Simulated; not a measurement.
# 4-layer alpha-Al2Se3 ferroelectric layer (AB) in a perpendicular field, part 2 of 2

What dipole does a perpendicular field induce in the 4-layer alpha-Al2Se3 ferroelectric layer (AB)? A positive field points along +c.

Plane-wave DFT, PBE-D3(BJ), built-in PAW.

So far. Step 2 (Relaxation): The lattice constant a goes from 3.790 to 3.738 Å.

## 3. Single point, field 0, start network

A sawtooth potential applies the field, turning back in the middle of the vacuum. With the dipole correction the typed value is the field outside the slab. The induced dipole is small, so the SCF threshold is tight.

The cell differs from the one that the last finished run ended in (c 102.448 → 52.445 Å).

The input, input.yaml:

```yaml
crystal:
  lattice:
    - [3.7378810622, 0.0, 0.0]
    - [-1.8689405311, 3.2370999562, 0.0]
    - [0.0, 0.0, 52.444720609]
  atoms:
    - { symbol: Se, position: [0.0, 0.0, 0.1716092658] }
    - { symbol: Al, position: [0.3333333333, 0.6666666667, 0.193158492] }
    - { symbol: Se, position: [0.3333333333, 0.6666666667, 0.2374191954] }
    - { symbol: Al, position: [0.6666666667, 0.3333333333, 0.2668828577] }
    - { symbol: Se, position: [0.0, 0.0, 0.2906382109] }
    - { symbol: Se, position: [0.6666666667, 0.3333333333, 0.3511349609] }
    - { symbol: Al, position: [0.0, 0.0, 0.3725209914] }
    - { symbol: Se, position: [0.0, 0.0, 0.4168925601] }
    - { symbol: Al, position: [0.3333333333, 0.6666666667, 0.4462269247] }
    - { symbol: Se, position: [0.6666666667, 0.3333333333, 0.4700250566] }
    - { symbol: Se, position: [0.0, 0.0, 0.5295609182] }
    - { symbol: Al, position: [0.3333333333, 0.6666666667, 0.5509605464] }
    - { symbol: Se, position: [0.3333333333, 0.6666666667, 0.5953389347] }
    - { symbol: Al, position: [0.6666666667, 0.3333333333, 0.6246605952] }
    - { symbol: Se, position: [0.0, 0.0, 0.648460237] }
    - { symbol: Se, position: [0.6666666667, 0.3333333333, 0.7090263555] }
    - { symbol: Al, position: [0.0, 0.0, 0.7304190587] }
    - { symbol: Se, position: [0.0, 0.0, 0.7748190518] }
    - { symbol: Al, position: [0.3333333333, 0.6666666667, 0.8044070939] }
    - { symbol: Se, position: [0.6666666667, 0.3333333333, 0.8283907342] }
kpoints:
  mp_grid: { grid: [12, 12, 1] }
  band_path:
    path: [[0, 0, 0], [0.5, 0, 0], [0.33333333, 0.33333333, 0], [0, 0, 0]]
    npoints: 16
hamiltonian:
  xc: pbe
  dispersion: d3bj
scf:
  occupations: { method: fermi_dirac, width: 0.02585 }
  convergence: { dr2_threshold: 1.0e-10 }
efield:
  axis: 3
  dipole_correction: true
  ramp_position: 0.97
  ramp_width: 0.06
  amplitude: 0
output:
  dos: { projected: true, e_range: [-6, 5] }
  write_potential: true
  write_density: true
  volumetric_format: npy
  elf: true
```

Started as:

```
dft run input.yaml --threads 4 --pin off --max-ram 16384MiB --backend cpu --events-out ev --progress --plain --runs-dir out
```

Numbers of over 12 decimals in the logs are rounded to 6 here.

What it wrote:

```text
[...]
Crystal: 20 atoms, lattice volume = 634.576 Å³
Basis set: ecut = 420 eV, 12475 PW (Γ)
Bands: 130, of which v1, the nominal top of the filled ones, is band 108 counted from 1 (107 counted from 0)
Symmetry: 6 space group operations
[...]
k-points: 19 of 144 (time reversal used)
[...]
SCF iter   1: F=—  HF=-69951.839629 eV  |F-HF|=—  |Δ(HF+E_count)|=         —  Δρ=2.48e-3  dr2=1.47e0  ethr=1.77e-3  p=0.072 e·Å  D=2.06e-2 V/Å  ΔV_dip=-1.08 eV  dr2_dipole=2.75e0  V_vac-E_F(+/−)=4.21/5.29 eV  ⟨swp⟩=7.5  Hψ=10057  notcnv=0  defer=126
efield: sawtooth ramp at fractional position 0.9700 (set: `efield.ramp_position`, or a place that a band, a saddle search or an elastic batch's reference lends), width 0.0600; the density the first Hamiltonian is built on has a dipole p = 0.072 e·Å; the dipole correction subtracts the counter field D = 2.06e-2 V/Å, which shifts the + side's vacuum level by -1.08 eV against the − side's; the planar-averaged density in the ramp window peaks in size at 1.0e-5 e/Å³
[...]
SCF iter   2: F=—  HF=-69969.357059 eV  |F-HF|=—  |Δ(HF+E_count)|=    1.75e1  Δρ=5.45e-2  dr2=3.85e3  ethr=6.79e-4  p=-0.605 e·Å  D=-1.73e-1 V/Å  ΔV_dip=9.05 eV  dr2_dipole=6.69e3  V_vac-E_F(+/−)=9.04/-0.00 eV  ⟨swp⟩=5.0  Hψ=3801  notcnv=0  defer=291  recentre
[...]
SCF iter  39: F=-69951.452005 eV  HF=-69951.452005 eV  |F-HF|=1.89e-10  |Δ(HF+E_count)|=  1.46e-11  Δρ=7.00e-8  dr2=9.18e-11  ethr=1.00e-12  p=-0.227 e·Å  D=-6.46e-2 V/Å  ΔV_dip=3.39 eV  dr2_dipole=1.60e-12  V_vac-E_F(+/−)=6.40/3.01 eV  ⟨swp⟩=17.2  Hψ=10902  notcnv=0
SCF 1 converged in 39 iterations: F = -69951.452005 eV  dr2 = 9.18e-11
[...]
NSCF: frozen V_eff on 49 k-points
efield: sawtooth ramp at fractional position 0.9700 (kept from the solve that this one continues, or follows in the run), width 0.0600; the density the first Hamiltonian is built on has a dipole p = -0.227 e·Å; the dipole correction subtracts the counter field D = -6.46e-2 V/Å, which shifts the + side's vacuum level by +3.39 eV against the − side's; the planar-averaged density in the ramp window peaks in size at 2.1e-6 e/Å³
[...]
SCF converged after 39 iterations
Free energy (F): -69951.452005 eV
[...]
Internal energy: -69951.447443 eV  (E = F + TS)
E sigma→0 (E₀):  -69951.449724 eV
Entropy (-TS):   -0.004561 eV (-0.228 meV/atom)
Fermi energy:    4.193381 eV
Dipole field:    D = -0.064629 V/Å  (p = -0.226645 e·Å, saw-weighted, corrected)
Work function:   Φ+ = 6.4013 eV   Φ− = 3.0119 eV
Levels:          The Fermi level and band energies are counted from a zero that moves with the ramp; work functions are not
[...]
--- Band table (eV; the first three rows and the last of 19) ---
  k-point 0: bands = [... 104 lower, 3.6927, 3.6927, 4.1467, 4.1467, 4.3955, 5.1323, 5.7092, 5.7714, ... 18 higher]
  k-point 1: bands = [... 104 lower, 3.4972, 3.5766, 3.8018, 4.1892, 4.8162, 5.5619, 6.0885, 6.1595, ... 18 higher]
  k-point 2: bands = [... 104 lower, 3.1686, 3.3710, 3.5586, 4.1629, 5.2747, 5.9036, 6.0668, 6.4338, ... 18 higher]
  k-point 18: bands = [... 104 lower, 2.1904, 2.4618, 3.0726, 3.7322, 4.6336, 5.1999, 5.7360, 5.8959, ... 18 higher]
```

Run time: 4.4 min. Hardware: 4 threads of Arm Neoverse V1, shared host; peak memory 3.7 GiB; 18 min of CPU time.

This step gave:

```yaml
energy_at_zero_smearing: -69951.4497 eV
work_function_upper_face: 6.401 eV
work_function_lower_face: 3.012 eV
dipole_along_the_normal: -0.2266 e·Å
step_between_the_vacuum_levels: 3.389 eV
```

The electron's electrostatic potential energy less the Fermi level oscillates, so the rows of the table below give means over windows of 4.66 Å about each position, cut where the curve ends. Its maxima inside the range that stand out by 2 % of the span (Å: eV): 11.9: -2.81, 16.6: 0.251, 21.3: -2.23, 26.1: 0.691, 30.6: -1.64, 35.4: 1.44, 40.1: -1.05. Its minima: 9.6: -5.66, 14.0: -4.99, 18.9: -5.02, 23.3: -4.43, 28.4: -4.44, 32.6: -3.84, 37.7: -3.86, 42.1: -3.21.

Running mean over a fixed 2.8 Å (it still follows the layers) of the planar mean; the ramp of the sawtooth is left out. Electron's electrostatic potential energy less the Fermi level against z; means over each step:

z (Å), electron's electrostatic potential energy less the Fermi level (eV) and a bar from the least value:
```
     6.12       1.97 #################
    10.78      -3.99 
    15.44      -2.47 ####
    20.10      -3.35 ##
    24.76      -2.00 ######
    29.42      -2.74 ####
    34.08      -1.37 ########
    38.74      -2.12 #####
    43.40       0.01 ############
    48.06       6.36 ##############################
```

The density of states has structure finer than the step of the table below, so its rows give means over 0.25 eV, whole bins alone (the curve runs from -6 to 1.99 eV). Peaks (eV: height): -5.500: 16.0, -4.840: 17.7, -4.350: 16.8, -4.240: 19.3, -3.550: 16.0, -2.330: 19.1, -0.570: 15.6.

Table of density of states by energy, zero at the Fermi level; means over each step:

```csv
energy (eV),density of states (states/eV a cell)
-5.75,7.75
-5.50,10.6
-5.25,9.58
-5.00,8.58
-4.75,12.6
-4.50,10.6
-4.25,15.4
-4.00,12.9
-3.75,12.1
-3.50,14.4
-3.25,11.7
-3.00,11.4
-2.75,12.7
-2.50,13.0
-2.25,14.2
-2.00,10.4
-1.75,10.6
-1.50,8.49
-1.25,8.15
-1.00,7.89
-0.75,4.11
-0.50,6.59
-0.25,1.62
0.00,1.16
0.25,1.06
0.50,2.71
0.75,3.08
1.00,4.26
1.25,6.37
1.50,6.73
1.75,7.81
```

Projected DOS per atom over height of the atomic layer and energy from the Fermi level. Layers: Se Al Se Al Se Se Al Se Al Se Se Al Se Al Se Se Al Se Al Se from below.

Ten even steps from '_' (0.00 states/eV) to '@' (2.62 states/eV), each cell a mean:
```
__::....__..==....__..--__..____________
..==....__..--__..____..________________
..==....__..--__..______________________
..--__..____..__________________________
..::__..________________________________
______________________________________..
__________________________________==__**
________________________..__--____++__%%
________________________**__@@..__--__**
______________--__++____--__**____::__--
____..__::____++__@@..__::__==..__--..--
____++__%%____--__**____--..--==__--..::
____--__##____::__==::__--..--**..--..::
____--__++..__--..--++__--..::++........
____--__----__==..::++..::..::==........
..__--..--**__--..::++....__..++..::..::
==__--..::++..::..::==..::..::==..--....
**..--..::==....__..==..::....--..--....
**........++..--..::--..==::....________
==........--....__..::__..________....__
++::::..::--..++::::______________::::..
==::--......____________......::::::____
```
Columns: height of the atomic layer (Å) from 9 to 43.4 (not evenly spaced); rows upwards: energy from the Fermi level (eV) from -5.96 to 1.96.

The electronic bands at the labelled points (eV, zero at the Fermi level):

```csv
point,band 105,band 106,band 107,band 108,band 109,band 110,band 111,band 112
Γ,-0.50,-0.50,-0.05,-0.05,0.20,0.94,1.52,1.58
halfway,-1.26,-0.88,-0.76,-0.16,0.75,1.38,1.43,1.91
M,-1.59,-1.07,-0.90,-0.47,-0.07,0.44,0.54,0.98
halfway,-1.75,-1.45,-1.20,-0.55,0.49,1.14,1.24,1.67
K,-2.00,-1.73,-1.12,-0.46,0.44,1.01,1.54,1.70
halfway,-1.35,-1.11,-0.88,-0.66,1.41,1.77,2.05,2.36
Γ,-0.50,-0.50,-0.05,-0.05,0.20,0.94,1.52,1.58
```

Electrostatic potential energy in the ca plane at fractional y = 0.000, with atoms of Se and Al within 0.2 Å of it. With pseudopotentials it is smooth inside the atoms' cores, unlike the true potential.

Ten even steps from '0' (-15 eV) to '9' (9 eV), each cell a mean:
```
99999999999999999830330279999999998304403899
99999999999999999861001588999999988610016999
99999999999999999986445778899888887764578999
99999999999999999998877667888777776778899999
99999999999999999999876556788766765678999999
99999999999999999998876656888767766678999999
99999999999999999987666677888888877777789999
99999999999999999973113678899999888731147999
99999999999999999840110378999999998402205899
99999999999999999821441279999999997215512899
```
Columns run along c (16.0 Å, from fractional 0.03 to 0.33 of the cell; values clipped at the 3rd and 97th percentile), rows up along a (3.7 Å). Atoms in or near the plane, at fractional coordinates: Se at (0.17, 0.00), Se at (0.29, 0.00).

Valence density in the ca plane at fractional y = 0.000, with atoms of Se and Al within 0.2 Å of it. It is the smooth field of the valence electrons, not physical close to the nuclei.

Values in e/Å³, 6 rows by 16 columns, each cell a mean:
```
 0  0  0  0  0  0  0  9  1  0  0  0  0  7  3  0
 0  0  0  0  0  0  0  1  0  0  0  0  0  1  0  0
 0  0  0  0  0  0  0  0  0  0  0  0  0  0  0  0
 0  0  0  0  0  0  0  0  0  0  0  0  0  0  0  0
 0  0  0  0  0  0  0  1  0  0  0  0  0  1  1  0
 0  0  0  0  0  0  1 16  2  0  0  0  0 14  4  0
```
Columns run along c (16.0 Å, from fractional 0.03 to 0.33 of the cell), rows up along a (3.7 Å). Atoms in or near the plane, at fractional coordinates: Se at (0.17, 0.00), Se at (0.29, 0.00).

ELF in the ca plane at fractional y = 0.000, with atoms of Se and Al within 0.2 Å of it. It is the smooth field of the valence electrons, not physical close to the nuclei.

Ten even steps from '0' (0.00) to '9' (0.88), each cell a mean:
```
00000000000001368998437762000000025773489830
00000000000000247999888862001221125888899610
00000000000000024678888852124565324788887301
00000000000000001234566642346788743566542002
00000000000000000001123323467899853332100004
00000000000000000012345433457899853444321003
00000000000000012466778752235677534677765101
00000000000000136899888862112343225888898510
00000000000001258999668862000000025886699820
00000000000001368998226762000000025762389940
```
Columns run along c (16.0 Å, from fractional 0.03 to 0.33 of the cell), rows up along a (3.7 Å). Atoms in or near the plane, at fractional coordinates: Se at (0.17, 0.00), Se at (0.29, 0.00).

The work function of the upper face is 6.40 eV.

## 4. Single point, field 0.1 V/Å

input.yaml: that of step 3 with these lines changed.

```diff
@@ -42,5 +42,4 @@
   ramp_width: 0.06
-  amplitude: 0
+  amplitude: 0.1
 output:
-  dos: { projected: true, e_range: [-6, 5] }
   write_potential: true
@@ -48,2 +47 @@
   volumetric_format: npy
-  elf: true
```

What it wrote:

```text
[...]
Crystal: 20 atoms, lattice volume = 634.576 Å³
Basis set: ecut = 420 eV, 12475 PW (Γ)
Bands: 130, of which v1, the nominal top of the filled ones, is band 108 counted from 1 (107 counted from 0)
Symmetry: 6 space group operations
[...]
k-points: 19 of 144 (time reversal used)
[...]
k-point 0: bands = [... 104 lower, 3.6931, 3.6931, 4.1499, 4.1499, 4.3749, 5.1312, 5.7093, 5.7641, ... 18 higher]
  k-point 1: bands = [... 104 lower, 3.4981, 3.5788, 3.8053, 4.1920, 4.7935, 5.5611, 6.0768, 6.1599, ... 18 higher]
  k-point 2: bands = [... 104 lower, 3.1714, 3.3819, 3.5609, 4.1654, 5.2529, 5.8960, 6.0625, 6.4133, ... 18 higher]
  k-point 18: bands = [... 104 lower, 2.1947, 2.4630, 3.0750, 3.7426, 4.6253, 5.2005, 5.7226, 5.8980, ... 18 higher]
[key lines of the parts left out:]
SCF converged after 28 iterations
Free energy (F): -69951.441539 eV
Fermi energy:    4.191818 eV
Dipole field:    D = 0.004943 V/Å  (p = 0.017334 e·Å, saw-weighted, corrected)
```

Run time: 3.9 min. Hardware: 4 threads; peak memory 3.3 GiB.

The dipole is 0.0173 e·Å, 0.244 e·Å from its value without field.

## 5. Atoms held, field -0.1 V/Å

input.yaml: that of step 4 with these lines changed.

```diff
@@ -42,3 +42,3 @@
   ramp_width: 0.06
-  amplitude: 0.1
+  amplitude: -0.1
 output:
```

What it wrote:

```text
[...]
Crystal: 20 atoms, lattice volume = 634.576 Å³
Basis set: ecut = 420 eV, 12475 PW (Γ)
Bands: 130, of which v1, the nominal top of the filled ones, is band 108 counted from 1 (107 counted from 0)
Symmetry: 6 space group operations
[...]
k-points: 19 of 144 (time reversal used)
[...]
k-point 0: bands = [... 104 lower, 3.6915, 3.6915, 4.1425, 4.1425, 4.4155, 5.1331, 5.7079, 5.7774, ... 18 higher]
  k-point 1: bands = [... 104 lower, 3.4954, 3.5737, 3.7973, 4.1855, 4.8379, 5.5625, 6.0962, 6.1585, ... 18 higher]
  k-point 2: bands = [... 104 lower, 3.1649, 3.3593, 3.5557, 4.1595, 5.2953, 5.9096, 6.0704, 6.4470, ... 18 higher]
  k-point 18: bands = [... 104 lower, 2.1852, 2.4601, 3.0697, 3.7209, 4.6420, 5.1990, 5.7496, 5.8933, ... 18 higher]
[key lines of the parts left out:]
SCF converged after 36 iterations
Free energy (F): -69951.486864 eV
Fermi energy:    4.194246 eV
Dipole field:    D = -0.134171 V/Å  (p = -0.470521 e·Å, saw-weighted, corrected)
```

Run time: 4.1 min. Hardware: 4 threads; peak memory 3.3 GiB; 16 min of CPU time.

The dipole is -0.471 e·Å, -0.244 e·Å from its value without field.

## 6. Single point, field 0.2 V/Å

input.yaml: that of step 5 with these lines changed.

```diff
@@ -42,3 +42,3 @@
   ramp_width: 0.06
-  amplitude: -0.1
+  amplitude: 0.2
 output:
```

What it wrote:

```text
[...]
Crystal: 20 atoms, lattice volume = 634.576 Å³
Basis set: ecut = 420 eV, 12475 PW (Γ)
Bands: 130, of which v1, the nominal top of the filled ones, is band 108 counted from 1 (107 counted from 0)
Symmetry: 6 space group operations
[...]
k-points: 19 of 144 (time reversal used)
[...]
k-point 0: bands = [... 104 lower, 3.6928, 3.6928, 4.1524, 4.1524, 4.3531, 5.1298, 5.7072, 5.7540, ... 18 higher]
  k-point 1: bands = [... 104 lower, 3.4983, 3.5805, 3.8082, 4.1940, 4.7689, 5.5599, 6.0529, 6.1591, ... 18 higher]
  k-point 2: bands = [... 104 lower, 3.1736, 3.3920, 3.5626, 4.1672, 5.2288, 5.8858, 6.0565, 6.3761, ... 18 higher]
  k-point 18: bands = [... 104 lower, 2.1983, 2.4637, 3.0767, 3.7523, 4.6169, 5.2005, 5.7091, 5.8996, ... 18 higher]
[key lines of the parts left out:]
SCF converged after 35 iterations
Free energy (F): -69951.455476 eV
Fermi energy:    4.189691 eV
Dipole field:    D = 0.074544 V/Å  (p = 0.261416 e·Å, saw-weighted, corrected)
```

It took 4.2 min on 4 threads; peak memory 3.3 GiB; 16 min of CPU time.

The dipole is 0.261 e·Å, 0.488 e·Å from its value without field.

## 7. Atoms held, field 0.3 V/Å

input.yaml: that of step 6 with these lines changed.

```diff
@@ -42,3 +42,3 @@
   ramp_width: 0.06
-  amplitude: 0.2
+  amplitude: 0.3
 output:
```

What it wrote:

```text
[...]
Crystal: 20 atoms, lattice volume = 634.576 Å³
Basis set: ecut = 420 eV, 12475 PW (Γ)
Bands: 130, of which v1, the nominal top of the filled ones, is band 108 counted from 1 (107 counted from 0)
Symmetry: 6 space group operations
[...]
k-points: 19 of 144 (time reversal used)
[...]
k-point 0: bands = [... 104 lower, 3.6919, 3.6919, 4.1542, 4.1542, 4.3297, 5.1281, 5.6943, 5.7369, ... 18 higher]
  k-point 1: bands = [... 104 lower, 3.4979, 3.5817, 3.8105, 4.1954, 4.7413, 5.5583, 5.9609, 6.1451, ... 18 higher]
  k-point 2: bands = [... 104 lower, 3.1752, 3.4016, 3.5638, 4.1684, 5.2009, 5.8691, 6.0456, 6.2854, ... 18 higher]
  k-point 18: bands = [... 104 lower, 2.2013, 2.4640, 3.0779, 3.7614, 4.6083, 5.2001, 5.6954, 5.9006, ... 18 higher]
[key lines of the parts left out:]
SCF converged after 28 iterations
Free energy (F): -69951.493825 eV
Fermi energy:    4.187108 eV
Dipole field:    D = 0.144170 V/Å  (p = 0.505586 e·Å, saw-weighted, corrected)
```

Elapsed: 4 min, on 4 threads; peak memory 3.3 GiB.

The dipole is 0.506 e·Å, 0.732 e·Å from its value without field.

## 8. Response, atoms held

This step: plane-wave DFT, PBE-D3(BJ), built-in PAW; response to a field along the normal, atoms held.

The dipoles give the slope, and the difference of two potentials shows where the field is screened.

Numbers from this step:

- equivalent conductor thickness p/(ε₀AE): 36.48 Å
- distance between the outer atoms: 34.44 Å

The dipole of the cell by applied field:

```csv
applied field (V/Å),dipole of the cell (e·Å)
-0.100,-0.471
0.000,-0.227
0.100,0.0173
0.200,0.261
0.300,0.506
```

Local field over the applied field, running mean. From the potentials at -0.1 and 0.1 V/Å; running mean over 2.8 Å. Table of local field over applied field by z:

```csv
z (Å),local field over applied field
6,0.957
8,0.480
10,0.0554
12,0.0127
14,0.00600
16,0.00301
18,0.00247
20,0.00112
22,6.8e-4
24,8.7e-4
26,0.00253
28,0.00131
30,9.7e-4
32,5.5e-4
34,0.00118
36,0.00212
38,-0.00377
40,-0.00718
42,0.00759
44,0.339
46,0.911
```

Electrons, planar mean, per unit field. The induced electron density by z:

```csv
z (Å),induced electron density (e/Å³ per V/Å)
5,1.8e-5
6,1.7e-4
7,0.00117
8,0.00334
9,0.00107
10,-6.4e-4
11,5.9e-4
12,-1.2e-4
13,-1.5e-4
14,1.7e-4
15,-3.6e-5
16,-4.7e-5
17,1.7e-5
18,1.4e-5
19,-1.2e-6
20,-2.7e-6
21,7.2e-6
22,-8.2e-8
23,-3.3e-6
24,3.3e-6
25,-1.0e-5
26,-1.1e-5
27,2.0e-5
28,4.7e-6
29,-1.5e-5
30,1.1e-5
31,9.2e-6
32,-1.4e-5
33,1.3e-5
34,-5.0e-6
35,-2.0e-5
36,1.6e-5
37,8.8e-6
38,7.7e-6
39,1.4e-4
40,-4.9e-5
41,-4.2e-4
42,7.4e-4
43,-0.00118
44,-0.00206
45,-0.00219
46,-3.9e-4
47,-4.4e-5
```

By hand: between -0.1 and 0.1 V/Å the dipole changes by 0.4879 e·Å, a slope of 2.439 e·Å²/V. A perfect conductor of thickness t has p = ε₀AEt, so t = 180.95 × 2.439 / 12.100 = 36.48 Å (e/ε₀ = 180.95 V·Å, A in Å²).

The induced dipole is that of a conductor 36.48 Å thick.

## 9. Results

```yaml
gap_without_field: none
work_function_upper_face: 6.40 eV
step_between_the_vacuum_levels: 3.39 eV
equivalent_conductor_thickness_atoms_held: 36.5 Å
```

In words: The induced dipole equals that of a perfect conductor 36.48 Å thick, while the outer atoms lie 34.44 Å apart. The two faces differ: the vacuum level above lies 3.39 eV higher than the one below. There is no gap over 0.03 eV, with or without the field. Spin-orbit coupling is left out.

[Logs are printed without paths, hosts, clocks, repeated set-up lines and the standing remarks that a program may print on its own settings, such as how far it seeks lower states.]

[Hosts, paths, dates, database ids (printed as entryN), source tags and the programs' standing remarks are cut or masked in the printed files.]

[Maps of the electrostatic potential energy from the program leave out the sawtooth potential of an applied field or a dipole correction, so their vacuum need not be flat; planar profiles and work functions include it.]

[The density of states shown here was stored with 400 of the rows of the run's finer table, so its peaks can read low, often by over a quarter, or be missed, and its means over a window can be off by a tenth or more.]
